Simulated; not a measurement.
# Angle-resolved view of WS2 on MoS2, part 3 of 3

Wanted: the spectral function of WS2 on MoS2 in each sheet's zone. Spin–orbit coupling is left out of the bands unless a step names it.

DFT, PBE, plane-wave PAW, default files, scalar-relativistic.

So far, gap on the k-mesh (eV): step 2 (relaxation) 1.39.

### Step 3. Unfolding onto the small cell (continued)

Sums over each group's atoms; left-over states aren't shared out by site. Site centres, by row:

```tsv
group	element	shell	occupied states	centre of occupied part (eV)	centre up to the window's top (eV)
upper	S	3s	3.545	-11.87	-11.78
upper	S	3p	8.565	-3.633	-3.17
upper	W	6s	0.6088	-9.52	-8.937
upper	W	5d	4.947	-3.907	-2.643
lower	S	3s	3.513	-11.81	-11.53
lower	S	3p	8.477	-3.487	-2.703
lower	Mo	5s	0.5182	-9.908	-8.858
lower	Mo	4d	5.186	-3.79	-1.817
```

Recipe: projected DOS times atomic cross section and asymmetry factor (unpolarised light, 90° from the beam), occupied states only, Fermi edge at 300 K, a Lorentzian width of 0.2 eV growing by 0 eV per eV of binding energy, and a resolution of 0.6 eV. Each atom is damped by exp[−depth/(λ cos θ)], θ = 75° from the normal, λ from the universal curve. Curves are cut 10 eV under the photon energy, above any shell that the free atom's threshold puts out of reach, or at the lower edge of the window: 11.2 eV at 21.2 eV, 16.8 eV at 100 eV, 16.8 eV at 400 eV, 16.8 eV at 1486.7 eV and 16.8 eV at 9251.7 eV. A star in tables and legends marks shells that hold the states left over by the projection (1.2 % of the filled ones), a stand-in for orbitals that the files don't project on. Matrix elements of the solid and inelastic losses aren't modelled, nor non-dipole terms, which matter above 3 keV.

How the area divides among the shells (%):

```tsv
shell	21.2 eV	100 eV	400 eV	1486.7 eV	9251.7 eV
S 3s	0.0	25.5	31.8	31.4	45.7
S 3p	37.0	61.5	49.7	16.8	3.9
W 6s	0.0	0.2	0.6	1.0	4.4
W 5d	58.3	12.7	13.4	43.0	41.1
Mo 4d	4.5	0.0	4.4	7.4	2.8
```

Regions along c: top from 11.7 to 23.3 Å, bottom from 0.0 to 11.7 Å.

States with weight above 0.08 nearest the zero at K of the zone, within the window kept, -5.3 to 2.8 eV (levels that the program groups as degenerate share a row):

```tsv
E (eV)	weight, total	weight, top	weight, bottom
-3.84	1.00	0.32	0.68
-3.43	1.00	1.00	0.00
-3.27	1.00	0.00	1.00
-2.75	1.00	0.53	0.47
-2.35	1.00	0.47	0.53
-0.36	1.00	0.00	1.00
-0.14	1.00	1.00	0.00
1.39	1.00	0.00	1.00
1.78	1.00	1.00	0.00
2.68	1.00	0.01	0.99
```

States with weight above 0.08 nearest the zero at Γ of the zone, within the window kept, -5.3 to 2.8 eV (levels that the program groups as degenerate share a row):

```tsv
E (eV)	weight, total	weight, top	weight, bottom
-2.95	2.00	1.41	0.59
-2.65	1.00	0.58	0.42
-1.90	1.00	0.42	0.58
-1.83	2.00	0.00	2.00
-1.71	2.00	2.00	0.00
-0.53	1.00	0.37	0.63
0.00	1.00	0.63	0.37
2.46	2.00	0.01	1.99
2.71	2.00	0.11	1.89
2.81	2.00	1.91	0.09
```

States with weight above 0.08 nearest the zero at M of the zone, within the window kept, -5.3 to 2.8 eV (levels that the program groups as degenerate share a row):

```tsv
E (eV)	weight, total	weight, top	weight, bottom
-3.52	1.00	0.21	0.79
-2.50	1.00	0.57	0.42
-2.12	1.00	0.42	0.57
-1.36	1.00	0.94	0.07
-1.28	1.00	0.07	0.94
-1.13	1.00	0.70	0.30
-0.92	1.00	0.30	0.70
1.97	1.00	0.00	1.00
2.46	1.00	0.01	0.99
2.82	1.00	1.00	0.00
```

The largest force component on a free atom is 0.137 eV/Å. The relaxation held a dispersion term that this run leaves out, so the two needn't agree; the term doesn't enter the levels.

### Step 4. Unfolding onto the lower sheet

The two sheets share one cell, so nothing needs unfolding; each state is weighed by the sheet it lies on.

Input file input.yaml:

```yaml
crystal:
  lattice:
    - [3.159, 0.0, 0.0]
    - [-1.5795, 2.7357742506, 0.0]
    - [0.0, 0.0, 23.3615070246]
  atoms:
    - { symbol: S, position: [0.0, 0.0, 0.708923929] }
    - { symbol: W, position: [0.3333333333, 0.6666666667, 0.6414140735] }
    - { symbol: S, position: [0.0, 0.0, 0.5740120543] }
    - { symbol: S, position: [0.0, 0.0, 0.4241007294] }
    - { symbol: Mo, position: [0.6666666667, 0.3333333333, 0.3572059506] }
    - { symbol: S, position: [0.0, 0.0, 0.2902474802] }
kpoints:
  mp_grid: { grid: [12, 12, 1] }
scf:
  occupations: { method: fermi_dirac, width: 0.02 }
  n_extra_bands: 8
hamiltonian:
  xc: pbe
  pseudopotentials: { kind: paw }
output:
  forces: true
  write_potential: true
  volumetric_format: []
  eigenstates:
    kpoints:
      - [0.33333333, 0.33333333, 0.0]
      - [0.31666667, 0.31666667, 0.0]
      - [0.3, 0.3, 0.0]
      - [0.28333333, 0.28333333, 0.0]
      - [0.26666667, 0.26666667, 0.0]
      - [0.25, 0.25, 0.0]
      # [... 40 more points ...]
      - [0.36666667, 0.26666667, 0.0]
      - [0.35, 0.3, 0.0]
    e_range: [-6.0, 4.0]
    unfold:
      supercell_matrix: [[1, 0, 0], [0, 1, 0], [0, 0, 1]]
      layers: { axis: 3, edges: [0.000609, 0.49906, 0.998562] }
efield:
  axis: 3
  dipole_correction: true
```

Run with:

```
dft run input.yaml --threads 4 --pin off --max-ram 12288MiB --backend cpu --events-out ev --progress --plain --runs-dir out
```

Numbers of over 12 decimals in the logs are rounded to 6 here.

Log:

```text
[...]
Crystal: 6 atoms, lattice volume = 201.897 Å³
Basis set: ecut = 420 eV, 3883 PW (Γ), exchange–correlation on 48×48×320 points (8 copies of the dense FFT grid, shifted against one another)
Bands: 34, of which v1, the nominal top of the filled ones, is band 26 counted from 1 (25 counted from 0)
Symmetry: 6 space group operations
[...]
k-points: 19 of 144 (time reversal used)
[...]
SCF iter   1: F=—  HF=-18954.188871 eV  |F-HF|=—  |Δ(HF+E_count)|=         —  Δρ=4.23e-3  dr2=5.74e-2  ethr=1.77e-3  p=0.009 e·Å  D=7.90e-3 V/Å  ΔV_dip=-0.18 eV  dr2_dipole=1.79e-4  V_vac-E_F(+/−)=4.86/5.05 eV  ⟨swp⟩=10.5  Hψ=3699  notcnv=0
[...]
SCF iter  10: F=-18954.195942 eV  HF=-18954.195942 eV  |F-HF|=7.73e-8  |Δ(HF+E_count)|=   3.76e-7  Δρ=3.47e-6  dr2=1.29e-8  ethr=1.92e-10  p=0.001 e·Å  D=8.31e-4 V/Å  ΔV_dip=-0.02 eV  dr2_dipole=5.49e-10  V_vac-E_F(+/−)=4.86/4.88 eV  ⟨swp⟩=18.5  Hψ=5737  notcnv=0
SCF 1 converged in 10 iterations: F = -18954.195942 eV  dr2 = 1.29e-8
[...]
SCF converged after 10 iterations
Free energy (F): -18954.195942 eV
[...]
Internal energy: -18954.195942 eV  (E = F + TS)
E sigma→0 (E₀):  -18954.195942 eV
Fermi energy:    3.843196 eV
Dipole field:    D = 0.000863 V/Å  (p = 0.000962 e·Å, saw-weighted, corrected)
Work function:   Φ+ = 4.8628 eV   Φ− = 4.8829 eV
[...]
--- Forces (eV/Å), atoms counted from 1 ---
  atom   1  S      0.00000000     0.00000000     0.08942777
  atom   2  W     -0.00000000     0.00000000     0.06892915
  atom   3  S     -0.00000000    -0.00000000    -0.00056215
  atom   4  S      0.00000000     0.00000000     0.02857768
  atom   5  Mo    -0.00000000     0.00000000    -0.04926536
  atom   6  S      0.00000000     0.00000000    -0.13712020
  max |Σ_I F_I| component: 1.31e-5 eV/Å
--- Band table (eV; the first three rows and the last of 19) ---
  k-point 0: bands = [... 22 lower, 1.4489, 1.4489, 2.6228, 3.1534, 5.6189, 5.6189, 5.8593, 5.8593, ... 4 higher]
  k-point 1: bands = [... 22 lower, 1.4855, 1.7766, 2.5976, 3.0683, 5.4790, 5.5648, 5.7430, 5.8007, ... 4 higher]
  k-point 2: bands = [... 22 lower, 1.4394, 1.8476, 2.4216, 2.7293, 5.0669, 5.3576, 5.4693, 5.5382, ... 4 higher]
  k-point 18: bands = [... 22 lower, 0.4075, 0.8070, 2.7899, 3.0161, 4.5453, 4.9387, 5.8297, 6.2865, ... 4 higher]
```

It took 12 s on 4 threads of Arm Neoverse V2, shared host; peak memory 0.57 GiB.

A(k,E), total over k along the path and E. Zero: valence-band maximum.

Ten even steps from '0' (0.1 eV⁻¹) to '9' (9.2 eV⁻¹), each cell a mean:
```
223322333589998643223322233222
012333345664445654432222211100
111222344310001233333222111111
221112221000000011111000000112
100000000000000000000000000001
000000000000000000000000000000
000000000000000000000000000000
000000000001110000000000000000
220000000121112100000000000122
122100012222222221000000122321
001232232110001123100123321000
000013432221112222334554200000
000122222235653222355321310000
001221111134544323543221231100
222102333432222354222222233222
211022114555555533210111113122
210220023356665311232100002212
334421333331112331012333323543
235443333200000233100111122232
333223422000000023421111111233
321124220000000001243333322233
210032100000000000123311100012
```
Columns: k along the path (Å⁻¹) from 0 to 3.14; rows upwards: E (eV) from -5.01 to 2.84.

A(k,E), top over k along the path and E. Zero: valence-band maximum.

Ten even steps from '_' (0.05 eV⁻¹) to '@' (4.68 eV⁻¹), each cell a mean:
```
____......--++++**##@@@@@@@@@@%%**--::--++++--------::______
__..::--::..::--====--......::====++++++--..________::::..__
::--......::::::::..__________..::::....______________..--::
::..______......________________________________________..::
____________________________________________________________
____________________________________________________________
____________________________________________________________
______________________......________________________________
--::..____________::::......::::______________________..::--
__..--..______..::::..........::::..____________..::--::..__
______::--------::..__________....::::____..::::--::..______
________..::--::::::::......::::....----==++++++..__________
______..::::::::::::--++****--::::::::==++--::::::__________
____..::::..........----==--==--::==++==::::....::--....____
..::::..__..------==::::..::::--**==::::::::::::::==--::::..
::::..__..--....==++++++++++++==----::..__........::::..::::
....__..::____::::--==******++--....::--::..________::......
------==::..::--------......----::..__..::------::::::++==--
::--++==--------::::__________::::::..____........::::----::
------::::::--..::..____________::::--..__________......::--
----::::--==::--..________________----==----::::::----------
..______----::..____________________::--==::........____....
```
Columns: k along the path (Å⁻¹) from 0 to 3.14; rows upwards: E (eV) from -5.01 to 2.84.

A(k,E), bottom over k along the path and E. Zero: valence-band maximum.

Ten even steps from '_' (0.05 eV⁻¹) to '@' (4.64 eV⁻¹), each cell a mean:
```
--==++++==::......--##@@@@@@##==::::--..........::----------
......--==++++++++##%%######%%%%**==::..::--------::..____..
____..::::::--==++++::......::====++++**++==----------..____
::::::::::------::..____________..::::::........__....--::::
::..______....__________________________________________..::
____________________________________________________________
____________________________________________________________
________________________..__________________________________
::..______________..............________________________..::
::--::__________::::::::::::::::::..____________....::--::::
____..--::::::----::..______....::--..____..------::..______
______..::====--::::::......::::::::----==++++==::__________
______..::::::::..::::==++==--::::::--++==--....--..________
__..::::............--++**++==::..--++==--::::::::==::..____
::::::....::------==--::::::--==++==::..::::::::::----::::::
::..____::::....==++++======++++----::..____........--..::::
::....::::____::----++******++--::..::--::..________..--..::
--==++==::::------==--......::==--..__..::--------::--++==--
--==++==========--::__________..====::____..............----
--==--::--==++--..______________..--++==::::........::::----
--::____..--..______________________::==--::------::::::::--
--..____::..__________________________..----......______..--
```
Columns: k along the path (Å⁻¹) from 0 to 3.14; rows upwards: E (eV) from -5.01 to 2.84.

Peaks of A(k,E) at the labelled points: for each region the eleven nearest the zero at most, each over 6 % of that point's highest, and the highest may be left out; weight and spread sum the levels within three half widths or 0.3 eV, so near peaks share levels. Peaks of the spectral function, the first 40 of 63 rows:

```tsv
point	weight on	E (eV)	A (1/eV)	weight near the peak	rms spread of levels (eV)
K	total	-3.85	3.189	3	0.299
K	total	-3.37	3.831	2	0.08
K	total	-2.75	2.766	2	0.2
K	total	-2.35	2.579	2	0.2
K	total	-0.33	2.911	2	0.113
K	total	-0.17	2.913	2	0.113
K	total	1.39	2.512	2	0.197
K	total	1.77	2.547	2	0.197
K	total	2.69	2.625	2	0.228
K	top	-4.67	2.294	1.002	0.03
K	top	-4.15	1.845	1.006	0.149
K	top	-3.85	1.306	2.001	0.331
K	top	-3.43	2.365	1.324	0.178
K	top	-2.75	1.388	0.996	0.199
K	top	-2.35	1.219	0.996	0.199
K	top	-0.13	2.154	1	0.006
K	top	1.79	2.177	1	0.006
K	bottom	-4.47	2.534	1.326	0.136
K	bottom	-4.19	1.495	1.994	0.284
K	bottom	-3.85	1.883	0.999	0.15
K	bottom	-3.27	2.395	1	0.008
K	bottom	-2.75	1.378	1.004	0.199
K	bottom	-2.35	1.36	1.004	0.199
K	bottom	-0.37	2.168	1	0.007
K	bottom	1.39	2.193	1	0.001
K	bottom	2.67	2.29	0.991	0
Γ	total	-2.95	9.108	5	0.122
Γ	total	-1.81	8.873	5	0.076
Γ	total	-0.53	2.508	1	0
Γ	total	-0.01	2.43	1	0
Γ	total	2.79	10.36	8	0.173
Γ	top	-2.95	4.579	2.584	0.127
Γ	top	-1.71	4.705	2.416	0.073
Γ	top	-0.53	0.996	0.367	0
Γ	top	-0.01	1.47	0.631	0
Γ	bottom	-2.95	4.528	2.416	0.115
Γ	bottom	-1.85	5.432	2.584	0.029
Γ	bottom	-0.53	1.512	0.633	0
Γ	bottom	-0.01	0.961	0.369	0
Γ	bottom	2.49	5.478	4	0.127
```

From the valence-band maximum. The planar mean, electrostatic potential by z:

z (Å), planar mean, electrostatic potential (eV) and a bar from the least value:
```
      0.0        5.6 ##############################
      0.5        5.6 ##############################
      1.0        5.6 ##############################
      1.5        5.6 ##############################
      2.0        5.6 ##############################
      2.5        5.6 ##############################
      3.0        5.6 ##############################
      3.5        5.6 ##############################
      4.0        5.6 ##############################
      4.5        5.5 ##############################
      5.0        5.4 ##############################
      5.5        4.6 #############################
      6.0        1.0 ########################
      6.5       -6.7 ##############
      7.0       -8.2 #############
      7.5       -6.9 ##############
      8.0      -15.3 ####
      8.5      -18.1 
      9.0       -9.0 ############
      9.5       -7.7 #############
     10.0       -7.8 #############
     10.5       -2.3 ####################
     11.0        3.8 ############################
     11.5        5.0 #############################
     12.0        4.8 #############################
     12.5        2.5 ##########################
     13.0       -5.4 ################
     13.5       -8.3 ############
     14.0       -7.0 ##############
     14.5      -12.4 #######
     15.0      -17.8 
     15.5      -11.8 ########
     16.0       -7.1 ##############
     16.5       -8.2 ############
     17.0       -4.8 #################
     17.5        2.8 ###########################
     18.0        5.0 #############################
     18.5        5.4 ##############################
     19.0        5.5 ##############################
     19.5        5.5 ##############################
     20.0        5.6 ##############################
     20.5        5.6 ##############################
     21.0        5.6 ##############################
     21.5        5.6 ##############################
     22.0        5.6 ##############################
     22.5        5.6 ##############################
     23.0        5.6 ##############################
```

Regions along c: top from 11.7 to 23.3 Å, bottom from 0.0 to 11.7 Å.

States with weight above 0.08 nearest the zero at K of the zone, within the window kept, -5.3 to 2.8 eV (levels that the program groups as degenerate share a row):

(Unchanged from step 3.)

States with weight above 0.08 nearest the zero at Γ of the zone, within the window kept, -5.3 to 2.8 eV (levels that the program groups as degenerate share a row):

(Unchanged from step 3.)

States with weight above 0.08 nearest the zero at M of the zone, within the window kept, -5.3 to 2.8 eV (levels that the program groups as degenerate share a row):

(Unchanged from step 3.)

The largest force component on a free atom is 0.137 eV/Å. The relaxation held a dispersion term that this run leaves out, so the two needn't agree; the term doesn't enter the levels.

### Step 5. Another try

In this try the input is made faulty on purpose, to show what that does.

This step: DFT, PBE, plane-wave PAW, default files, scalar-relativistic; changed: total_charge = 10, scf.max_iter = 100.

input.yaml, the sections that differ from step 4:

```yaml
scf:
  occupations: { method: fermi_dirac, width: 0.02 }
  n_extra_bands: 8
  max_iter: 100
output:
  forces: true
  write_potential: true
  volumetric_format: []
  dos:
    projected: true
    de: 0.05
    e_range: [-30, 12]
    method: { smearing: { sigma: 0.12, scheme: gaussian } }
total_charge: 10
# crystal, kpoints, hamiltonian, efield: as in step 4
```

Log:

```text
Error: efield: with total_charge ≠ 0 without external_charges — the saw-weighted dipole of a charged cell depends on the ramp position (the isolated-slab reference a dipole correction restores does not exist for a charged slab), so the field energy is ill-defined under the jellium convention; neutralise the cell or drop the efield: block, which crystal.periodic lets a charged slab do
```

It took 0.03 s on 4 threads; peak memory 0.031 GiB.

The run ended with an error.

The program's message: “Error: efield: with total_charge ≠ 0 without external_charges — the saw-weighted dipole of a charged cell depends on the ramp position (the isolated-slab reference a dipole correction restores does no …”

The change that led to it: total_charge = 10.

### Step 6. Outcome

| Quantity | Value |
| --- | --- |
| least gap of the main run, on its meshes and path | 1.39 eV |
| ionisation potential, upper and lower face | 5.55 and 5.57 eV |
| strongest listed peak within 13 eV of the zero, at 1486.7 eV | 12.7 eV binding, mostly S 3s |
| strongest listed peak within 13 eV of the zero, at 21.2 eV | 3.6 eV binding, mostly W 5d |
| W 5d centre of the filled part | -3.91 eV (4.9 states an atom) |

In words: WS2 on MoS2 has a gap of 1.39 eV. At 21.2 eV the valence spectrum has its highest listed peaks within 10.8 eV at 1.0 eV (W 5d), 2.3 eV (mixed, W 5d leading), 3.6 eV (W 5d), 4.5 eV (W 5d) and 5.7 eV (W 5d). At 1486.7 eV the valence spectrum has its highest listed peaks within 13 eV at 1.0 eV (W 5d), 2.3 eV (W 5d), 3.6 eV (W 5d), 4.5 eV (W 5d) and 12.7 eV (S 3s). The shell named is the one with most of the intensity, cross sections included, not always the one with most states there. In the main run, from 1486.7 eV towards hard X-rays the S 3s share grows by 14 points, as its cross section falls more slowly with photon energy than those of the shells it gains on. With unfolded onto the lower sheet's zone, the ionisation potential stays within 0.02 eV. Spin–orbit coupling is left out, which matters for the heavy atoms here. Semilocal Kohn–Sham gaps are too small.

[Logs are printed without paths, hosts, clocks, repeated set-up lines and the standing remarks that a program may print on its own settings, such as how far it seeks lower states.]

[Hosts, paths, dates, database ids (printed as entryN), source tags and the programs' standing remarks are cut or masked in the printed files.]

[Maps of the electrostatic potential energy from the program leave out the sawtooth potential of an applied field or a dipole correction, so their vacuum need not be flat; work functions include it.]
